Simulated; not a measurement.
# Structural relaxation of random alloy of the tetragonal HfO2 with Si on Hf sites line, x = 0.0312 (96 atoms)

Aim: bring random alloy of the tetragonal HfO2 with Si on Hf sites line, x = 0.0312 (96 atoms) to a nearby minimum of the energy and see what moves.

Program: an electronic-structure code. Level of theory: Kohn-Sham DFT, PBE, PAW (set soft_2), plane waves. Results are calculated unless marked as measured.

## 1. The structure

The cell holds 96 atoms: 31 Hf, 64 O and 1 Si. Its edges and angles: a = 10.132 Å, b = 10.132 Å, c = 10.437 Å, α = 90.0°, β = 90.0°, γ = 90.0°. It derives from HfO2 (tetragonal HfO2 with Si on Hf sites) and SiO2, repeated 2×2×2. Tetragonal HfO2 with Si on Hf sites: 96 atoms, 1 of 32 Hf sites given to Si at random, cell and internal coordinates interpolated linearly between the end members (Vegard's rule); not relaxed, displaced by a Gaussian of 0.02 Å. Lattice constants are starting values near those of PBE.

What the set-up can't give: The host structure and its lattice constant were typed by rule, without a check against the phase diagram. The levels lack spin–orbit coupling, which is large for the heavy elements here.

## 2. Single point at the start

A single point comes first, to see the forces before anything moves.

Input file input.yaml:

```yaml
crystal:
  lattice:
    - [10.13202, 0.0, 0.0]
    - [0.0, 10.13202, 0.0]
    - [0.0, 0.0, 10.4373]
  atoms:
    - { symbol: Hf, position: [0.25321, 0.37379, 0.12399] }
    - { symbol: Hf, position: [0.24788, 0.12671, 0.37059] }
    - { symbol: O, position: [0.12844, 0.9985, 0.02561] }
    - { symbol: O, position: [0.12451, 0.00289, 0.27105] }
    - { symbol: O, position: [0.37436, 0.99924, 0.47717] }
    - { symbol: O, position: [0.37283, 0.99966, 0.22332] }
    - { symbol: Hf, position: [8.0e-05, 0.12615, 0.12289] }
    - { symbol: Hf, position: [0.00226, 0.37678, 0.37596] }
    - { symbol: O, position: [0.37678, 0.24865, 0.02476] }
    - { symbol: O, position: [0.37315, 0.24947, 0.27602] }
    - { symbol: O, position: [0.12363, 0.24922, 0.47368] }
    - { symbol: O, position: [0.12333, 0.24868, 0.22498] }
    - { symbol: Hf, position: [0.24779, 0.37546, 0.62818] }
    - { symbol: Hf, position: [0.25146, 0.12462, 0.8733] }
    - { symbol: O, position: [0.12353, 0.00334, 0.5251] }
    - { symbol: O, position: [0.12374, 0.00038, 0.77902] }
    - { symbol: O, position: [0.37524, 0.00122, 0.97558] }
    - { symbol: O, position: [0.3743, 0.99774, 0.72433] }
    - { symbol: Hf, position: [0.99959, 0.12616, 0.62661] }
    - { symbol: Hf, position: [0.00184, 0.37556, 0.8767] }
    - { symbol: O, position: [0.37351, 0.25247, 0.52598] }
    - { symbol: O, position: [0.37441, 0.25096, 0.77486] }
    - { symbol: O, position: [0.12723, 0.253, 0.97919] }
    - { symbol: O, position: [0.12224, 0.24715, 0.72403] }
    - { symbol: Hf, position: [0.25032, 0.87673, 0.1256] }
    - { symbol: Hf, position: [0.24601, 0.6244, 0.37659] }
    - { symbol: O, position: [0.12545, 0.5015, 0.02457] }
    - { symbol: O, position: [0.1246, 0.50037, 0.27579] }
    - { symbol: O, position: [0.37539, 0.50023, 0.47371] }
    - { symbol: O, position: [0.37575, 0.50024, 0.22716] }
    - { symbol: Hf, position: [0.00237, 0.62537, 0.12428] }
    - { symbol: Hf, position: [0.99874, 0.87584, 0.37515] }
    - { symbol: O, position: [0.37432, 0.75009, 0.02381] }
    - { symbol: O, position: [0.37638, 0.74912, 0.27735] }
    - { symbol: O, position: [0.1258, 0.75117, 0.4729] }
    - { symbol: O, position: [0.12533, 0.75146, 0.22317] }
    - { symbol: Hf, position: [0.24947, 0.87506, 0.62237] }
    - { symbol: Si, position: [0.25062, 0.62667, 0.87335] }
    - { symbol: O, position: [0.12569, 0.49741, 0.52493] }
    - { symbol: O, position: [0.12181, 0.50221, 0.77578] }
    - { symbol: O, position: [0.37495, 0.49847, 0.97744] }
    - { symbol: O, position: [0.37888, 0.49633, 0.72737] }
    - { symbol: Hf, position: [0.00321, 0.62567, 0.6227] }
    - { symbol: Hf, position: [0.0017, 0.87464, 0.87384] }
    - { symbol: O, position: [0.37257, 0.75109, 0.52652] }
    - { symbol: O, position: [0.37377, 0.75103, 0.77281] }
    - { symbol: O, position: [0.12658, 0.75009, 0.97464] }
    - { symbol: O, position: [0.1248, 0.75172, 0.72644] }
    - { symbol: Hf, position: [0.75105, 0.37527, 0.12515] }
    - { symbol: Hf, position: [0.75122, 0.12546, 0.37631] }
    - { symbol: O, position: [0.62439, 0.99519, 0.02699] }
    - { symbol: O, position: [0.62932, 0.00087, 0.27481] }
    - { symbol: O, position: [0.87473, 0.99976, 0.47503] }
    - { symbol: O, position: [0.87279, 0.99898, 0.22309] }
    - { symbol: Hf, position: [0.50049, 0.12441, 0.12595] }
    - { symbol: Hf, position: [0.49966, 0.37695, 0.37541] }
    - { symbol: O, position: [0.87932, 0.24626, 0.02376] }
    - { symbol: O, position: [0.87678, 0.25499, 0.27452] }
    - { symbol: O, position: [0.62509, 0.24955, 0.47755] }
    - { symbol: O, position: [0.62443, 0.25134, 0.22439] }
    - { symbol: Hf, position: [0.74749, 0.37562, 0.62596] }
    - { symbol: Hf, position: [0.75255, 0.12478, 0.87382] }
    - { symbol: O, position: [0.62611, 0.00048, 0.52554] }
    - { symbol: O, position: [0.62486, 0.00229, 0.77571] }
    - { symbol: O, position: [0.87876, 0.00219, 0.97626] }
    - { symbol: O, position: [0.87179, 0.00119, 0.72581] }
    - { symbol: Hf, position: [0.5016, 0.12706, 0.62423] }
    - { symbol: Hf, position: [0.50163, 0.37389, 0.87875] }
    - { symbol: O, position: [0.87237, 0.24652, 0.52184] }
    - { symbol: O, position: [0.87324, 0.24779, 0.77875] }
    - { symbol: O, position: [0.62436, 0.24735, 0.97714] }
    - { symbol: O, position: [0.62384, 0.24756, 0.72668] }
    - { symbol: Hf, position: [0.75123, 0.87414, 0.1277] }
    - { symbol: Hf, position: [0.75025, 0.62819, 0.37596] }
    - { symbol: O, position: [0.62808, 0.50022, 0.02266] }
    - { symbol: O, position: [0.62983, 0.49892, 0.27462] }
    - { symbol: O, position: [0.87362, 0.4996, 0.47547] }
    - { symbol: O, position: [0.8754, 0.5013, 0.22843] }
    [... 12 atom lines left out ...]
    - { symbol: Hf, position: [0.50165, 0.62805, 0.62645] }
    - { symbol: Hf, position: [0.50175, 0.87327, 0.87334] }
    - { symbol: O, position: [0.87216, 0.75243, 0.52451] }
    - { symbol: O, position: [0.87776, 0.74846, 0.77416] }
    - { symbol: O, position: [0.62519, 0.75182, 0.97512] }
    - { symbol: O, position: [0.62542, 0.75003, 0.72534] }
kpoints:
  mp_grid: { grid: [2, 2, 2] }
hamiltonian:
  xc: pbe
scf:
  occupations: { method: fermi_dirac, width: 0.025 }
output:
  forces: true
```

Started as:

```console
$ dft run input.yaml --threads 6 --pin off --max-ram 102400MiB --backend cuda --events-out ev --progress --plain --runs-dir out
```

Numbers of over 12 decimals in the logs are rounded to 6 here.

Output:

```text
Engine: dft, x86_64-unknown-linux-gnu
Pseudopotentials: kind: paw
Pseudopotential: Hf, paw, valence charge 26, recommended cutoff 420 eV (normal), Hf.paw
Pseudopotential: O, paw, valence charge 6, recommended cutoff 420 eV (normal), O.paw
Pseudopotential: Si, paw, valence charge 4, recommended cutoff 420 eV (normal), Si.paw
Functional definition: PBE
  parameter kappa = 0.804
  parameter beta = 0.066725
  exchange = pbe_x(kappa = kappa, mu = beta*pi^2/3)
  correlation = pbe_c(beta = beta)
concurrent solve slots: 4 of 6 are kept, ahead of what memory takes: no pass of the eigensolver takes more rounds on 4
device memory: the entry about to start is reckoned to put 18.2 GiB on a device that reports 45.3 GiB free
GPU FFT provider: cuFFT
GPU libraries: cuBLAS 13.8.2, cuFFT 12.4.0, cuSOLVER 12.3.4
Crystal: 96 atoms, lattice volume = 1071.471 Å³
Basis set: ecut = 420 eV, 20943 PW (Γ), exchange–correlation on 144×144×144 points (8 copies of the dense FFT grid, shifted against one another)
Bands: 693, of which v1, the nominal top of the filled ones, is band 597 counted from 1 (596 counted from 0)
Symmetry: 1 space group operations
Space group: P1 (ITA 1), of the structure as read, at distance tolerance 1.0e-4 Å
k-points: 8
Non-local potential: Hf, projectors of the file, l = 0: 3, l = 1: 2, l = 2: 2, l = 3: 3
Non-local potential: O, projectors of the file, l = 0: 2, l = 1: 2, l = 2: 1
Non-local potential: Si, projectors of the file, l = 0: 2, l = 1: 2, l = 2: 2
PAW form: soft (Blöchl's): semilocal exchange-correlation on the pseudo side does not see the compensation charge
PAW one-centre angular grid: Hf, 590 points (default); XC on 64 Gauss nodes
PAW one-centre angular grid: O, 110 points (default); XC on 64 Gauss nodes
PAW one-centre angular grid: Si, 110 points (default); XC on 64 Gauss nodes
Initial density: superposition of atomic densities (neutral atoms: chi_scale 0, normalization atom), corrected by the library's trained network
Initial wavefunctions: pseudopotential atomic-orbital guess
GPU buffer pool allocated for 373248 grid points (all kernels)
GPU transforms: local potential and band sums: pruned to the plane-wave sphere, on 72×72×72
Functional: x = pbe(κ = 0.804, μ = 0.219515), c = pbe(β = 0.066725)
SCF iter   1: F=—  HF=-524475.182304 eV  |F-HF|=—  |Δ(HF+E_count)|=         —  Δρ=4.51e-3  dr2=3.36e-1  ethr=1.77e-3  ⟨swp⟩=5.2  Hψ=16519  notcnv=0  defer=389
preconditioner: auto → Resta (q_TF=auto, 2.778 Å⁻¹)  ε∞=5.7  [insulator: Δε(μ)=2.730 eV  Ē_g=17.541 eV  σ=0.025 eV  W_gap=1.00  n_scr=388 (ndim 8)  ℏωp=38.2 eV  f_vac=0.059  D(μ)=0.00/eV (n_scr^D=0)  ε∞_Penn≈5.7]
SCF iter   2: F=—  HF=-524475.137255 eV  |F-HF|=—  |Δ(HF+E_count)|=   4.50e-2  Δρ=2.43e-3  dr2=8.39e-2  ethr=2.81e-5  ⟨swp⟩=2.0  Hψ=10163  notcnv=0  defer=723
SCF iter   3: F=—  HF=-524475.131158 eV  |F-HF|=—  |Δ(HF+E_count)|=   6.10e-3  Δρ=1.15e-3  dr2=1.84e-2  ethr=7.03e-6  ⟨swp⟩=2.5  Hψ=8642  notcnv=0  defer=715
automatic band count: iteration 3 solves 692 bands in place of 693: the levels show a gap, and the empty bands left out lie too high to hold charge; the band table lists the bands solved (type scf.n_extra_bands for more)
SCF iter   4: F=—  HF=-524475.121289 eV  |F-HF|=—  |Δ(HF+E_count)|=   9.87e-3  Δρ=3.33e-4  dr2=1.25e-3  ethr=1.54e-6  ⟨swp⟩=2.0  Hψ=9970  notcnv=0  defer=712
SCF iter   5: F=—  HF=-524475.124449 eV  |F-HF|=—  |Δ(HF+E_count)|=   3.16e-3  Δρ=2.32e-4  dr2=4.78e-4  ethr=1.04e-7  ⟨swp⟩=2.0  Hψ=8799  notcnv=0  defer=712
SCF iter   6: F=—  HF=-524475.121202 eV  |F-HF|=—  |Δ(HF+E_count)|=   3.25e-3  Δρ=4.82e-5  dr2=2.44e-5  ethr=4.01e-8  ⟨swp⟩=2.0  Hψ=8608  notcnv=0  defer=712
SCF iter   7: F=—  HF=-524475.128608 eV  |F-HF|=—  |Δ(HF+E_count)|=   7.41e-3  Δρ=1.81e-5  dr2=3.82e-6  ethr=2.04e-9  ⟨swp⟩=2.0  Hψ=9574  notcnv=0  defer=712
SCF iter   8: F=—  HF=-524475.128612 eV  |F-HF|=—  |Δ(HF+E_count)|=   3.41e-6  Δρ=1.43e-5  dr2=1.88e-6  ethr=3.20e-10  ⟨swp⟩=2.0  Hψ=9592  notcnv=0  defer=712
SCF iter   9: F=—  HF=-524475.128611 eV  |F-HF|=—  |Δ(HF+E_count)|=   7.75e-7  Δρ=3.33e-6  dr2=1.23e-7  ethr=1.57e-10  ⟨swp⟩=2.0  Hψ=9592  notcnv=0  defer=712
SCF iter  10: F=-524475.128611 eV  HF=-524475.128611 eV  |F-HF|=9.31e-9  |Δ(HF+E_count)|=   1.53e-7  Δρ=1.76e-6  dr2=2.99e-8  ethr=8.38e-12  ⟨swp⟩=4.5  Hψ=18742  notcnv=0
SCF 1 converged in 10 iterations: F = -524475.128611 eV  dr2 = 2.99e-8
  greatest PAW one-centre occupation: 0.999 electrons in one spin orbital (limit 2), on the Hf atom at site 73 (counted from 0), in its partial waves of l = 0
SCF converged after 10 iterations
Free energy (F): -524475.128611 eV
Harris-Foulkes:  -524475.128611 eV  (|F-HF|=9.31e-9)
Internal energy: -524475.128611 eV  (E = F + TS)
E sigma→0 (E₀):  -524475.128611 eV
Fermi energy:    15.824452 eV
--- Per-component energies (eV) ---
  E_band       = 771.877340
  E_kinetic    = 24320.829672
  E_local      = -186254.585651  (includes V_loc(G=0)·N_el)
  E_nonlocal   = -35442.259749
  E_hartree    = 85287.791631
  E_xc         = -14084.035518
  E_vxc        = -14334.880892  (∫ρ·V_xc dr)
  E_paw        = -225364.443617  (= ΣΔE_a)
  E_vpaw       = 41907.031966  (= ΣTr[D̂ρ^β])
  E_aug_tail   = 0.160183  (compensation charges beyond the density's cutoff)
  E_ewald      = -172938.585562
  E_smearing   = -0.000000  (= −TS)
  E_closure    = -0.000000  (closes the sum)
  Σ components = -524475.128611   (vs F -524475.128611, Δ=0.00e0)
--- Forces (eV/Å), atoms counted from 1 ---
  atom   1  Hf    -0.70449751     0.09991062     0.09651915
  atom   2  Hf    -0.00862495    -0.32526355     0.71162155
  atom   3  O     -0.45609150     0.33449447    -0.11250117
  atom   4  O     -0.32119786    -0.55108838     0.60957554
  atom   5  O      0.00156384     0.11428563    -0.63988488
  atom   6  O      0.52025213     0.24400698     0.43534235
  atom   7  Hf     0.20420969    -0.65194642     0.32409054
  atom   8  Hf    -0.77426725    -0.22590203    -0.21245070
  atom   9  O     -0.03237767     0.35766075     0.12625038
  atom  10  O      0.35351339     0.33168744    -0.23675983
  atom  11  O      0.08742412     0.08958821     0.19161654
  atom  12  O      0.59640578     0.51642280    -0.03188875
  atom  13  Hf     1.03336608    -0.22878288    -0.14989110
  atom  14  Hf     0.05856164    -0.20614659     0.52312261
[...]
atom  95  O     -0.05583175    -0.35753424    -0.12390155
  atom  96  O     -0.16240556     0.29623112     0.33097905
  max |Σ_I F_I| component: 3.03e-5 eV/Å
```

The job ended after 7.8 s (1 × NVIDIA H100 80GB HBM3 with 6 threads of AMD EPYC 7R13 (Zen 3), shared host; peak memory 1.4 GiB).

Reading the cycles: dr2 is the Hartree energy of the density residual (eV), the measure of convergence; HF is the Harris–Foulkes estimate of the energy, which meets the free energy F at convergence.

That memory is the host's; the program planned up to 18.2 GiB on the GPU.

The run gave:

```
free energy            : -524475.1286 eV
free energy per atom   : -5463.2826 eV/atom
SCF cycles             : 10
r.m.s. force component : 0.5095 eV/Å
longest force          : 2.981 eV/Å
Fermi energy           : 15.82 eV
```

The r.m.s. force component of 0.51 eV/Å sets the starting point.

Neighbours are counted within 2.82 Å (O-Hf), 2.16 Å (O-Si).

Length of the force by element and coordination:

| element | coordination | atoms | mean length of the force (eV/Å) | spread | least | most |
| --- | --- | --- | --- | --- | --- | --- |
| Hf | all | 31 | 0.790 | 0.262 | 0.295 | 1.30 |
| O | all | 64 | 0.679 | 0.607 | 0.100 | 2.98 |
| O | 3 | 4 | 0.514 | 0.184 | 0.364 | 0.826 |
| O | 4 | 60 | 0.690 | 0.623 | 0.100 | 2.98 |
| Si | all | 1 | 0.472 | 0 | 0.472 | 0.472 |

(Continued in part 2 of 4.)

[Logs are printed without paths, hosts, clocks, repeated set-up lines and the standing remarks that a program may print on its own settings, such as how far it seeks lower states.]

[Hosts, paths, dates, database ids (printed as entryN), source tags and the programs' standing remarks are cut or masked in the printed files.]
